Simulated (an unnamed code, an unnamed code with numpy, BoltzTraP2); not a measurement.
## LaBi (invented, zincblende type): Seebeck coefficient, 300 K against p-type doping, fitted and tested on a withheld row

System: LaBi (invented, zincblende type), 1 La and 1 Bi in the cell, space group F-43m. Cell as run: a = 5.159, b = 5.159, c = 5.159 Å, angles 60.0, 60.0, 60.0°, 2 atoms. From the study “Carriers in LaBi (invented, zincblende type)”.

Method: DFT PBEsol, scalar-relativistic, plane waves, PAW (unnamed code). Settings shared by all rows: cutoff 420 eV. The order of the valleys is fragile: by their volume potentials in PBEsol the Γ valley drops below the W valley at a volume change of about +3.6 %, while the starting entry lies at +45.5 %, beyond that point. Semilocal functionals usually give gaps that are too small, and light masses that are too light along with them. Spin–orbit coupling is left out, which can shift and split bands of the heavier elements. The structure was built on a prototype and is not known to exist; its stability against other structures was not tested.

Boltzmann transport in rigid bands with a constant relaxation time, without phonon drag. Mean of the diagonal.

Results; the value marked ? is withheld:

```tsv
p-type doping (cm⁻³)	Seebeck coefficient, 300 K (μV/K)
1.000e17	?
1.000e18	704.0
3.000e18	609.3
1.000e19	505.6
3.000e19	411.1
1.000e20	307.9
3.000e20	214.8
1.000e21	117.2
```

**Question.** What Seebeck coefficient, 300 K should the row at p-type doping = 1.000e17 cm⁻³ hold? Fit a suitable law to the other rows.

**Law.** For a non-degenerate semiconductor the Seebeck coefficient moves by (k/e) ln 10 = 198 μV/K for each decade of carriers, a straight line in log10 n. Only rows with |S| over 200 μV/K (a picked bound, near the onset of degeneracy) and past any maximum of |S| are used. In symbols, S = c0 + c1 log10 n, with Seebeck coefficient, 300 K in μV/K.

**Fit.** Least squares on 6 rows: the means are 19.2385 for log10 n and 458.783 for the value; the sums about the means are Sxx = 4.34129 and Sxy = -857.929. So c1 = Sxy/Sxx = -197.62 and c0 = 458.783 − c1 × 19.2385 = 4260.71.

```tsv
p-type doping (cm⁻³)	log10 n	computed	fit	computed − fit
1.000e18	18	704.0	703.55	0.45
3.000e18	18.477	609.3	609.29	0.01
1.000e19	19	505.6	505.93	-0.33
3.000e19	19.477	411.1	411.67	-0.57
1.000e20	20	307.9	308.31	-0.41
3.000e20	20.477	214.8	214.05	0.75
```

The slope is -198 μV/K a decade, 100 % of the non-degenerate 198.

**Prediction.** At p-type doping = 1.000e17 cm⁻³, log10 n = 17, so the law predicts 901.17 μV/K. The computed value is 902.4 μV/K, 1.23 above the prediction (0.1 % of it). The row lies beyond the fitted rows, so this is an extrapolation. The miss is 2.6 times the rms residual of the fit, 0.48.

Measured cost of this study's runs, whether or not they are used above (unnamed code, PBEsol, LaBi, 2 atoms, cutoff 420 eV), all on 2 threads of Arm Neoverse V1, shared host:

| run | k-mesh | dense mesh | runs | wall time |
| --- | --- | --- | --- | --- |
| SCF | 4×4×4 | – | 1 | 1.6 s |
| cell relaxation | 6×6×6 | – | 3 | 4.7 to 17 s each |
| SCF, dense-mesh levels and bands, from a saved state | 6×6×6 | 16×16×16 | 1 | 13 s |
| SCF and states at listed k-points, from a saved state | 6×6×6 | – | 1 | 12 s |

[Launcher and loader lines and one remark on files are left out of these logs.]

[Logs are printed without paths, hosts, clocks, repeated set-up lines and the standing remarks that a program may print on its own settings, such as how far it seeks lower states.]

[Hosts, paths, dates, database ids (printed as entryN), source tags and the programs' standing remarks are cut or masked in the printed files.]
